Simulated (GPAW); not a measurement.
# STM contrast on CO/Pd(100)

What would a tunnelling microscope show on CO/Pd(100)?

Method: GPAW, PAW setups; slab in vacuum, relaxation, in the first sound run; inputs show where later runs differ, in GPAW 26.7.0.

### 1. The structure

The cell holds 6 atoms: 4 Pd, 1 C and 1 O. Cell: a = 2.751 Å, b = 2.751 Å, c = 23.911 Å, α = 90.0°, β = 90.0°, γ = 90.0°. Vacuum lies along c.

### 2. Relaxing the atoms

The atoms are relaxed first, since the surface dipole, and with it the work function, follows the positions of the outer layers. The lowest 2 atoms are held at bulk positions and keep their forces.

run.py reads:

```python
import json
import numpy as np
from ase import Atoms
from ase.constraints import FixAtoms
from ase.optimize import BFGS
from gpaw import GPAW, PW

slab = Atoms(
    ['Pd', 'Pd', 'Pd', 'Pd', 'C', 'O'],
    positions=[
        [1.37532, 1.37532, 8.00000],
        [0.00000, 0.00000, 9.94500],
        [1.37532, 1.37532, 11.89000],
        [0.00000, 0.00000, 13.83500],
        [1.37532, 1.37532, 14.75123],
        [1.37532, 1.37532, 15.91123]],
    cell=[[2.75065, 0.0, 0.0], [0.0, 2.75065, 0.0], [0.0, 0.0, 23.91123]],
    pbc=[True, True, False])

slab.calc = GPAW(mode=PW(500), xc='PBE', kpts={'size': (11, 11, 1), 'gamma': True},
                 occupations={'name': 'fermi-dirac', 'width': 0.1}, nbands='160%',
                 convergence={'density': 1e-05}, maxiter=200,
                 poissonsolver={'dipolelayer': 'xy'},
                 symmetry={'tolerance': 1e-3, 'extra_ids': [1, 1, 0, 0, 0, 0]}, txt='slab.txt')
result = {}
slab.set_constraint(FixAtoms([0, 1]))
path = []
opt = BFGS(slab, maxstep=0.2)
opt.attach(lambda: path.append((slab.get_potential_energy(), slab.positions.tolist(), slab.get_forces().tolist())))
result['relaxed'] = bool(opt.run(fmax=0.03, steps=40))
result['path'] = path
energy = slab.get_potential_energy()
fermi = slab.calc.get_fermi_level()
v = slab.calc.get_electrostatic_potential().mean((0, 1)) - fermi
n = slab.calc.get_pseudo_density().mean((0, 1))
L = slab.cell[2, 2]
z = np.arange(len(v)) * L / len(v)
low, high = slab.positions[:, 2].min(), slab.positions[:, 2].max()
below, above = np.interp([low - 5.8, high + 5.8], z, v)
slopes = [np.interp(x, z, np.gradient(v, z)) for x in (low - 5.8, high + 5.8)]
eps = np.array([[slab.calc.get_eigenvalues(k, s) for k in range(len(slab.calc.get_ibz_k_points()))]
                for s in range(slab.calc.get_number_of_spins())]) - fermi
top, bottom = eps[eps < 0].max(), eps[eps > 0].min()
dipole = slab.get_dipole_moment()[2]
print(f'energy {energy:.4f} eV, Fermi level {fermi:.4f} eV, dipole {dipole:.5f} e A')
print(f'potential 5.8 A off the faces, from the Fermi level: lower {below:.4f} eV, upper {above:.4f} eV')
print(f'slope of the potential there: lower {slopes[0]:.5f}, upper {slopes[1]:.5f} eV/A')
print(f'nearest levels on the mesh: {top:.4f} and {bottom:.4f} eV')
print('magnetic moment', round(slab.get_magnetic_moment(), 3))
result.update(energy=energy, fermi=fermi, dipole=dipole, below=below, above=above, slopes=slopes, edges=[top, bottom],
              z=z.tolist(), v=v.tolist(), n=n.tolist(), positions=slab.positions.tolist(),
              forces=slab.get_forces(apply_constraint=False).tolist(), moments=slab.get_magnetic_moments().tolist())
json.dump(result, open('result.json', 'w'))
```

Launch:

```sh
OMP_NUM_THREADS=1 OPENBLAS_NUM_THREADS=1 python run.py
```

What it wrote:

```text
Step          Energy          fmax
BFGS:    0      -29.159110        2.837338
BFGS:    1      -29.167980        3.575474
BFGS:    2      -29.244341        1.640274
BFGS:    3      -29.317582        1.874415
BFGS:    4      -29.375941        1.900203
BFGS:    5      -29.402231        0.594756
BFGS:    6      -29.409639        0.427012
BFGS:    7      -29.431920        1.122702
BFGS:    8      -29.466025        1.666107
BFGS:    9      -29.520662        2.636146
BFGS:   10      -29.552325        2.205672
BFGS:   11      -29.583755        0.197110
BFGS:   12      -29.584613        0.069470
BFGS:   13      -29.584781        0.049805
BFGS:   14      -29.584903        0.026967
energy -29.4811 eV, Fermi level 0.3495 eV, dipole -0.05747 e A
potential 5.8 A off the faces, from the Fermi level: lower 5.0736 eV, upper 6.4609 eV
slope of the potential there: lower -0.00001, upper 0.00005 eV/A
nearest levels on the mesh: -0.0083 and 0.0209 eV
magnetic moment 0.0
```

It took 47 min on 1 thread of Arm Neoverse V1, shared host; peak memory 0.31 GiB.

Relaxation path:

```csv
step,energy less that of the first step (eV),largest force (eV/Å)
1,0.0000,2.8373
2,-0.0078,3.5755
3,-0.0841,1.6403
4,-0.1566,1.8744
5,-0.2136,1.9002
6,-0.2389,0.5948
7,-0.2462,0.4270
8,-0.2684,1.1227
9,-0.3025,1.6661
10,-0.3566,2.6361
11,-0.3882,2.2057
12,-0.4199,0.1971
13,-0.4208,0.0695
14,-0.4208,0.0498
15,-0.4208,0.0270
```

The atoms that moved most (Å):

```
atom     dx     dy     dz  length
  O6  0.000  0.000  0.552   0.552
  C5  0.000  0.000  0.540   0.540
 Pd4  0.000  0.000  0.271   0.271
 Pd3  0.000  0.000  0.062   0.062
```

The relaxed structure:

```xyz
6
Lattice="2.7506 0.0000 0.0000 0.0000 2.7506 0.0000 0.0000 0.0000 23.9112" Properties=species:S:1:pos:R:3
Pd    1.3753    1.3753    8.0000
Pd    0.0000    0.0000    9.9450
Pd    1.3753    1.3753   11.9517
Pd    0.0000    0.0000   14.1060
C     1.3753    1.3753   15.2911
O     1.3753    1.3753   16.4631
```

This step gave:

```yaml
dipole_along_the_normal: -0.05747 e·Å
levels_nearest_the_fermi_level_on_the_mesh: -0.008273, 0.02094 eV from the Fermi level
upper_work_function: 6.461 eV
lower_work_function: 5.074 eV
```

Electrostatic potential energy of an electron (without an applied field's), less the Fermi level, planar mean against z:

```
z (Å)  electrostatic potential energy of an electron (without an applied field's), less the Fermi level, planar mean (eV)
  0.0                                                                                                                5.77
  0.5                                                                                                                5.07
  1.0                                                                                                                5.07
  1.5                                                                                                                5.07
  2.0                                                                                                                5.07
  2.5                                                                                                                5.07
  3.0                                                                                                                5.07
  3.5                                                                                                                5.07
  4.0                                                                                                                5.07
  4.5                                                                                                                5.07
  5.0                                                                                                                5.06
  5.5                                                                                                                5.02
  6.0                                                                                                                4.86
  6.5                                                                                                                4.25
  7.0                                                                                                                1.79
  7.5                                                                                                               -7.71
  8.0                                                                                                               -19.1
  8.5                                                                                                               -7.95
  9.0                                                                                                               -1.09
  9.5                                                                                                               -9.79
 10.0                                                                                                               -19.1
 10.5                                                                                                               -6.61
 11.0                                                                                                              -0.671
 11.5                                                                                                               -9.45
 12.0                                                                                                               -19.1
 12.5                                                                                                               -6.65
 13.0                                                                                                               0.148
 13.5                                                                                                               -5.85
 14.0                                                                                                               -19.9
 14.5                                                                                                               -13.7
 15.0                                                                                                               -9.48
 15.5                                                                                                               -8.73
 16.0                                                                                                               -1.50
 16.5                                                                                                               -8.39
 17.0                                                                                                                3.32
 17.5                                                                                                                6.08
 18.0                                                                                                                6.41
 18.5                                                                                                                6.45
 19.0                                                                                                                6.46
 19.5                                                                                                                6.46
 20.0                                                                                                                6.46
 20.5                                                                                                                6.46
 21.0                                                                                                                6.46
 21.5                                                                                                                6.46
 22.0                                                                                                                6.46
 22.5                                                                                                                6.46
 23.0                                                                                                                6.46
 23.5                                                                                                                6.42
```

The pseudo valence density, planar mean oscillates, so the rows of the table below give means over windows of 2.1 Å about each position, cut where the curve ends. Its maxima inside the range that stand out by 2 % of the span (Å: e/Å³): 8.0: 2.39, 9.9: 2.41, 11.9: 2.30, 14.2: 2.39, 16.5: 0.887. Its minima: 9.0: 0.353, 10.9: 0.323, 13.0: 0.262, 15.5: 0.434.

Pseudo valence density, planar mean against z; means over each step:

| z (Å) | pseudo valence density, planar mean (e/Å³) |
| --- | --- |
| 3.15 | 1.4e-5 |
| 5.25 | 0.00347 |
| 7.35 | 0.847 |
| 9.45 | 1.07 |
| 11.55 | 1.03 |
| 13.65 | 1.02 |
| 15.75 | 0.606 |
| 17.85 | 0.0782 |
| 19.95 | 1.6e-5 |

The relaxation lowered the energy of the cell by 0.421 eV (energies extrapolated to zero smearing; the optimiser's log prints free energies). The largest force left on a free atom is 0.027 eV/Å.

[end of part 1 of 2]

[Logs are printed without paths, hosts, clocks, repeated set-up lines and the standing remarks that a program may print on its own settings, such as how far it seeks lower states.]

[Hosts, paths, dates, database ids (printed as entryN), source tags and the programs' standing remarks are cut or masked in the printed files.]
